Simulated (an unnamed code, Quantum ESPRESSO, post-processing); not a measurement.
# 1T-NiTe2, 1 layer in a field-effect set-up, part 4 of 7

Aim: where the induced charge goes and how the bands change when 1T-NiTe2, 1 layer is doped by a gate.

Quantum ESPRESSO 7.5; plane-wave DFT, PBE, GBRV ultrasoft pseudopotentials; geometry by the unnamed code with PAW datasets.

So far. Step 3 (SCF with pw.x: neutral sheet, no gate): The run needed 23 iterations to bring the estimated error under 1e-07 Ry. Step 6 (Band structure: neutral sheet, no gate): By band count these two levels touch or overlap: there is no gap, and they are no band edges.

## Step 7: Self-consistent run: charge 0.0247 e against a gate

gate = .true. adds a charged plate at zgate that balances tot_charge; a barrier (block_1 to block_2, block_height) keeps the electrons off it, and dipfield leaves the far side free of field. Negative tot_charge adds electrons. The total energies that the log prints beside a gate are not used here.

Input file g1.in:

```
&control
  prefix = 'g1'
  outdir = './out'
  pseudo_dir = './pseudo'
  calculation = 'scf'
  tprnfor = .true.
  tefield = .true.
  dipfield = .true.
  gate = .true.
/
&system
  ibrav = 0
  nat = 3
  ntyp = 2
  ecutwfc = 40
  ecutrho = 200
  occupations = 'smearing'
  smearing = 'fd'
  degauss = 0.004
  edir = 3
  emaxpos = 0.224696
  eopreg = 0.01
  eamp = 0.0
  zgate = 0.236696
  block = .true.
  block_1 = 0.155077
  block_2 = 0.318316
  block_height = 2.0
  tot_charge = 0.0247
  nbnd = 21
/
&electrons
  conv_thr = 1e-07
  mixing_beta = 0.4
  electron_maxstep = 120
  mixing_mode = 'local-TF'
  startingpot = 'file'
/
ATOMIC_SPECIES
  Te  127.6000  te_pbe_v1.uspp.F.UPF
  Ni  58.6934  ni_pbe_v1.4.uspp.F.UPF
CELL_PARAMETERS angstrom
  3.78741583233186 0.00000000000000 0.00000000000000
  -1.89370791616593 3.27999832549477 0.00000000000000
  0.00000000000000 0.00000000000000 24.50396166100000
ATOMIC_POSITIONS crystal
  Te  0.666666666667 0.333333333333 0.444446763712
  Ni  -0.000000000000 0.000000000000 0.499999998952
  Te  0.333333333333 0.666666666667 0.555553237336
K_POINTS automatic
  12 12 1 0 0 0
```

Started as:

```console
cp -r out/g0.save out/g1.save
OMP_NUM_THREADS=1 mpirun -n 4 pw.x -nk 4 -in g1.in > g1.out
```

Output:

```text
[banner, memory and clock lines left out]
Program PWSCF v.7.5 starts
[citation notice left out]

[...]
Message from routine setup:
[...]
bravais-lattice index     =            0
     lattice parameter (alat)  =       7.1572  a.u.
     unit-cell volume          =    2054.2321 (a.u.)^3
     number of atoms/cell      =            3
     number of atomic types    =            2
     number of electrons       =        29.98
     number of Kohn-Sham states=           21
     kinetic-energy cutoff     =      40.0000  Ry
     charge density cutoff     =     200.0000  Ry
     scf convergence threshold =      1.0E-07
     mixing beta               =       0.4000
     number of iterations used =            8  local-TF  mixing
     Exchange-correlation=  SLA  PW   PBX  PBC
                           (   1   4   3   4   0   0   0)

[...]
PseudoPot. # 1 for Te read from file:
     ./pseudo/te_pbe_v1.uspp.F.UPF
     Pseudo is Ultrasoft + core correction, Zval =  6.0
     Generated by new atomic code, or converted to UPF format
     Using radial grid of  891 points,  5 beta functions with:
                l(1) =   0
                l(2) =   0
                l(3) =   1
                l(4) =   1
                l(5) =   2
     Q(r) pseudized with  6 coefficients,  rinner =    1.800   1.800   1.800
                                                       1.800   1.800

     PseudoPot. # 2 for Ni read from file:
     ./pseudo/ni_pbe_v1.4.uspp.F.UPF
     Pseudo is Ultrasoft + core correction, Zval = 18.0
     Generated by new atomic code, or converted to UPF format
     Using radial grid of  865 points,  6 beta functions with:
                l(1) =   0
                l(2) =   0
                l(3) =   1
                l(4) =   1
                l(5) =   2
                l(6) =   2
     Q(r) pseudized with 10 coefficients,  rinner =    0.980   0.980   0.980
                                                       0.980   0.980

     atomic species   valence    mass     pseudopotential
     Te                6.00   127.60000     Te( 1.00)
     Ni               18.00    58.69340     Ni( 1.00)

      6 Sym. Ops. (no inversion) found

                                    s                        frac. trans.

      isym =  1     identity

 cryst.   s( 1) = (     1          0          0      )
                  (     0          1          0      )
                  (     0          0          1      )

 cart.    s( 1) = (  1.0000000  0.0000000  0.0000000 )
                  (  0.0000000  1.0000000  0.0000000 )
                  (  0.0000000  0.0000000  1.0000000 )

      isym =  2     120 deg rotation - cryst. axis [0,0,1]

 cryst.   s( 2) = (     0          1          0      )
                  (    -1         -1          0      )
                  (     0          0          1      )

 cart.    s( 2) = ( -0.5000000 -0.8660254  0.0000000 )
                  (  0.8660254 -0.5000000  0.0000000 )
                  (  0.0000000  0.0000000  1.0000000 )

      isym =  3     120 deg rotation - cryst. axis [0,0,-1]

 cryst.   s( 3) = (    -1         -1          0      )
                  (     1          0          0      )
                  (     0          0          1      )

 cart.    s( 3) = ( -0.5000000  0.8660254  0.0000000 )
                  ( -0.8660254 -0.5000000  0.0000000 )
                  (  0.0000000  0.0000000  1.0000000 )

      isym =  4     inv. 180 deg rotation - cart. axis [1,0,0]

 cryst.   s( 4) = (    -1          0          0      )
                  (     1          1          0      )
                  (     0          0          1      )

 cart.    s( 4) = ( -1.0000000  0.0000000  0.0000000 )
                  (  0.0000000  1.0000000  0.0000000 )
                  (  0.0000000  0.0000000  1.0000000 )

      isym =  5     inv. 180 deg rotation - cryst. axis [0,1,0]

 cryst.   s( 5) = (     1          1          0      )
                  (     0         -1          0      )
                  (     0          0          1      )

 cart.    s( 5) = (  0.5000000  0.8660254  0.0000000 )
                  (  0.8660254 -0.5000000  0.0000000 )
                  (  0.0000000  0.0000000  1.0000000 )

      isym =  6     inv. 180 deg rotation - cryst. axis [1,1,0]

 cryst.   s( 6) = (     0         -1          0      )
                  (    -1          0          0      )
                  (     0          0          1      )

 cart.    s( 6) = (  0.5000000 -0.8660254  0.0000000 )
                  ( -0.8660254 -0.5000000  0.0000000 )
                  (  0.0000000  0.0000000  1.0000000 )

[...]
number of k points=    19  Fermi-Dirac smearing, width (Ry)=  0.0040
[...]
Dense  grid:    98003 G-vectors     FFT dimensions: (  36,  36, 216)

     Smooth grid:    70273 G-vectors     FFT dimensions: (  30,  30, 192)

     Adding charged plate to compensate the charge of the system - add_gatefield
     see PRB 89, 245406 (2014), works only for 2D systems perpendicular to z
                                i.e. 3rd lattice vector is (0,0,c)

        prefactor of the potential in [Ha a.u.]:     0.003498
               position of the gate within cell:     0.23670
         ion-gate + gate-gate contribution to the total energy:     1.874697
                         gate-gate contribution:     0.000667

        Adding potential to prevent charge spilling into region of the gate
[...]
total energy              =    -394.66891251 Ry
     estimated scf accuracy    <       0.00036498 Ry

     iteration #  6     ecut=    40.00 Ry     beta= 0.40
[...]
[...]
------------------
[...]
negative rho (up, down):  4.618E-04 0.000E+00

[...]
Dipole                0.0690 Ry au,          0.1755 Debye
[...]
total energy              =    -394.66894961 Ry
     estimated scf accuracy    <       0.00020543 Ry

[...]
iteration # 12     ecut=    40.00 Ry     beta= 0.40
[...]
[...]
------------------
[...]
negative rho (up, down):  1.468E-03 0.000E+00

[...]
Dipole                0.1522 Ry au,          0.3868 Debye
[...]
total energy              =    -394.66892704 Ry
     estimated scf accuracy    <       0.00000114 Ry

     iteration # 13     ecut=    40.00 Ry     beta= 0.40
[...]
[...]
------------------
[...]
negative rho (up, down):  1.457E-03 0.000E+00

[...]
Dipole                0.1516 Ry au,          0.3854 Debye
[...]
total energy              =    -394.66892713 Ry
     estimated scf accuracy    <       0.00000030 Ry

     iteration # 14     ecut=    40.00 Ry     beta= 0.40
[...]
[...]
------------------
[...]
negative rho (up, down):  1.446E-03 0.000E+00

[...]
Dipole                0.1524 Ry au,          0.3874 Debye
[...]
total energy              =    -394.66892719 Ry
     estimated scf accuracy    <       0.00000013 Ry

     iteration # 15     ecut=    40.00 Ry     beta= 0.40
[...]
[...]
------------------
[...]
negative rho (up, down):  1.436E-03 0.000E+00

[...]
Dipole                0.1519 Ry au,          0.3861 Debye
[...]
End of self-consistent calculation

          k = 0.0000 0.0000 0.0000 (  8739 PWs)   bands (ev):

  -105.2229 -65.6249 -65.6249 -65.6229 -14.7318 -12.7678  -6.2233  -5.0106
    -5.0106  -3.7942  -3.7942  -3.1711  -2.1534  -1.0284  -1.0284   0.1430
     0.1430   2.3774   2.8799   3.1215   3.6945

     occupation numbers
     1.0000   1.0000   1.0000   1.0000   1.0000   1.0000   1.0000   1.0000
     1.0000   1.0000   1.0000   1.0000   1.0000   0.0007   0.0007   0.0000
     0.0000   0.0000   0.0000   0.0000   0.0000

          k = 0.0000 0.0962 0.0000 (  8779 PWs)   bands (ev):

  -105.2229 -65.6251 -65.6250 -65.6228 -14.6521 -12.7243  -6.1525  -5.1210
    -4.9911  -3.8482  -3.8232  -3.2227  -2.0476  -1.5440  -1.2256  -0.2832
     0.1354   2.4893   2.9985   3.5526   3.8309

     occupation numbers
     1.0000   1.0000   1.0000   1.0000   1.0000   1.0000   1.0000   1.0000
     1.0000   1.0000   1.0000   1.0000   1.0000   0.8988   0.0249   0.0000
     0.0000   0.0000   0.0000   0.0000   0.0000

[...]
the Fermi energy is    -1.4252 ev

!    total energy              =    -394.66892721 Ry
     estimated scf accuracy    <       0.00000002 Ry
     smearing contrib. (-TS)   =      -0.00089957 Ry
     internal energy E=F+TS    =    -394.66802764 Ry

     The total energy is F=E-TS. E is the sum of the following terms:
     one-electron contribution =   -1752.20829083 Ry
     hartree contribution      =     876.53856415 Ry
     xc contribution           =     -64.42542175 Ry
     ewald contribution        =     543.55228274 Ry
     electric field correction =       0.00014119 Ry
     gate field correction     =       1.87469686 Ry

     convergence has been achieved in  15 iterations

     negative rho (up, down):  1.436E-03 0.000E+00

     Forces acting on atoms (cartesian axes, Ry/au):

     atom    1 type  1   force =     0.00000000    0.00000000   -0.00476741
     atom    2 type  2   force =    -0.00000000   -0.00000000   -0.00035476
     atom    3 type  1   force =     0.00000000    0.00000000    0.00512218
     The non-local contrib.  to forces
     atom    1 type  1   force =     0.00000000   -0.00000000   -0.17260293
     atom    2 type  2   force =     0.00000000    0.00000000   -0.00041999
     atom    3 type  1   force =     0.00000000   -0.00000000    0.16311702
     The ionic contribution  to forces
     atom    1 type  1   force =    -0.00000000    0.00000000  -29.60020619
     atom    2 type  2   force =    -0.00000000    0.00000000   -0.00000048
     atom    3 type  1   force =     0.00000000   -0.00000000   29.60020667
     The local contribution  to forces
     atom    1 type  1   force =    -0.00000000    0.00000000   29.83363264
     atom    2 type  2   force =    -0.00000000    0.00000000    0.09426688
     atom    3 type  1   force =     0.00000000   -0.00000000  -29.75927607
     The core correction contribution to forces
     atom    1 type  1   force =     0.00000000   -0.00000000   -0.02928594
     atom    2 type  2   force =     0.00000000   -0.00000000    0.00007873
     atom    3 type  1   force =    -0.00000000    0.00000000    0.02791676
     The Hubbard contrib.    to forces
     atom    1 type  1   force =     0.00000000    0.00000000    0.00000000
     atom    2 type  2   force =     0.00000000    0.00000000    0.00000000
     atom    3 type  1   force =     0.00000000    0.00000000    0.00000000
     The SCF correction term to forces
     atom    1 type  1   force =    -0.00000000    0.00000000   -0.00022796
     atom    2 type  2   force =     0.00000000    0.00000001   -0.00081645
     atom    3 type  1   force =    -0.00000000   -0.00000000   -0.00009371

     Gate contribution to forces:
     atom    1 type  1   force =    -0.00000000    0.00000000   -0.02453732
     atom    2 type  2   force =    -0.00000000    0.00000000   -0.05961917
     atom    3 type  1   force =    -0.00000000    0.00000000   -0.01520879

     Total force =     0.007006     Total SCF correction =     0.000853
     SCF correction compared to forces is large: reduce conv_thr to get better values

[...]
```

Read from the output:

| Property | Result |
| --- | --- |
| Fermi energy | -1.425 eV |

The run needed 15 iterations to bring the estimated error under 1e-07 Ry.

## Step 8: Density by pp.x

Input file g1.rho.in:

```
&inputpp
  prefix = 'g1'
  outdir = './out'
  filplot = 'g1.rho.dat'
  plot_num = 0
/
```

Started as:

```console
OMP_NUM_THREADS=1 mpirun -n 4 pp.x -in g1.rho.in > g1.rho.out
```

This step gave:

| Property | Result |
| --- | --- |
| electrons by integration | 29.98 e |

The density integrates to 29.975 electrons, as the 29.98 of the input ask.

## Step 9: Electrostatic potential

The potential should show the barrier, the kink at the plate, the step of the dipole correction and a flat far side.

Input file g1.pot.in:

```
&inputpp
  prefix = 'g1'
  outdir = './out'
  filplot = 'g1.pot.dat'
  plot_num = 11
/
```

Started as:

```console
OMP_NUM_THREADS=1 mpirun -n 4 pp.x -in g1.pot.in > g1.pot.out
```

Output:

```text
[banner, memory and clock lines left out]
Program POST-PROC v.7.5 starts
[citation notice left out]

[...]
./out/g1.save/

[...]
negative rho (up, down):  1.436E-03 0.000E+00

     Adding external electric field

     Computed dipole along edir(3) :
        Dipole                0.1519 Ry au,          0.3861 Debye
        Dipole field          0.0009 Ry au,

        Potential amp.       -0.0852 Ry
        Total length         45.8427 bohr

     Calling punch_plot, plot_num =  11

     Adding external electric field

     Computed dipole along edir(3) :
        Dipole                0.1519 Ry au,          0.3861 Debye
        Dipole field          0.0009 Ry au,

        Potential amp.       -0.0852 Ry
        Total length         45.8427 bohr

     Writing data to file  g1.pot.dat
     Message from routine chdens:
     namelist plot not found or invalid, exiting
```

Electrostatic potential energy of an electron, with the sawtooth; zero at the Fermi level. Table of potential energy, planar mean by z:

| z (Å) | potential energy, planar mean (eV) |
| --- | --- |
| 0 | 4.50 |
| 1 | 4.50 |
| 2 | 4.50 |
| 3 | 4.50 |
| 4 | 25.6 |
| 5 | 31.7 |
| 6 | 32.8 |
| 7 | 32.4 |
| 8 | 4.87 |
| 9 | 4.28 |
| 10 | 0.999 |
| 11 | 18.2 |
| 12 | -9.19 |
| 13 | 3.18 |
| 14 | 12.6 |
| 15 | 3.17 |
| 16 | 4.40 |
| 17 | 4.49 |
| 18 | 4.50 |
| 19 | 4.50 |
| 20 | 4.50 |
| 21 | 4.50 |
| 22 | 4.50 |
| 23 | 4.50 |
| 24 | 4.50 |

## Step 10: Induced charge

Table of planar mean by z:

| z (Å) | planar mean (e/Å³) |
| --- | --- |
| 4 | -6.5e-8 |
| 5 | -6.4e-7 |
| 6 | -6.7e-6 |
| 7 | -7.5e-5 |
| 8 | -3.9e-4 |
| 9 | -8.6e-4 |
| 10 | -5.6e-4 |
| 11 | -1.4e-4 |
| 12 | 6.2e-5 |
| 13 | 1.7e-5 |
| 14 | -4.3e-5 |
| 15 | -4.6e-6 |
| 16 | 7.1e-6 |
| 17 | 1.9e-6 |
| 18 | 3.0e-7 |
| 19 | 4.7e-8 |

Table of running integral, electrons below z by z:

z (Å), running integral, electrons below z (e/Å²) and a bar from the least value:
```
      4.5    0.00000 ##############################
      5.0    0.00000 ##############################
      5.5    0.00000 ##############################
      6.0    0.00000 ##############################
      6.5   -0.00001 ##############################
      7.0   -0.00004 #############################
      7.5   -0.00011 ############################
      8.0   -0.00028 ##########################
      8.5   -0.00053 ######################
      9.0   -0.00090 #################
      9.5   -0.00140 #########
     10.0   -0.00180 ###
     10.5   -0.00190 ##
     11.0   -0.00196 #
     11.5   -0.00202 
     12.0   -0.00200 
     12.5   -0.00196 #
     13.0   -0.00196 #
     13.5   -0.00195 #
     14.0   -0.00197 #
     14.5   -0.00199 
     15.0   -0.00200 
     15.5   -0.00200 
     16.0   -0.00199 
     16.5   -0.00199 
     17.0   -0.00199 #
     17.5   -0.00199 #
     18.0   -0.00199 #
     18.5   -0.00199 #
     19.0   -0.00199 #
     19.5   -0.00199 #
     20.0   -0.00199 #
     20.5   -0.00199 #
     21.0   -0.00199 #
     21.5   -0.00199 #
     22.0   -0.00199 #
     22.5   -0.00199 #
     23.0   -0.00199 #
     23.5   -0.00199 #
     24.0   -0.00199 #
```

(Part 4 of 7 ends here.)

[Logs are printed without paths, hosts, clocks, repeated set-up lines and the standing remarks that a program may print on its own settings, such as how far it seeks lower states.]

[Hosts, paths, dates, database ids (printed as entryN), source tags and the programs' standing remarks are cut or masked in the printed files.]

[Maps of the electrostatic potential energy from the unnamed code leave out the sawtooth potential of an applied field or a dipole correction, so their vacuum need not be flat; planar profiles and work functions include it.]
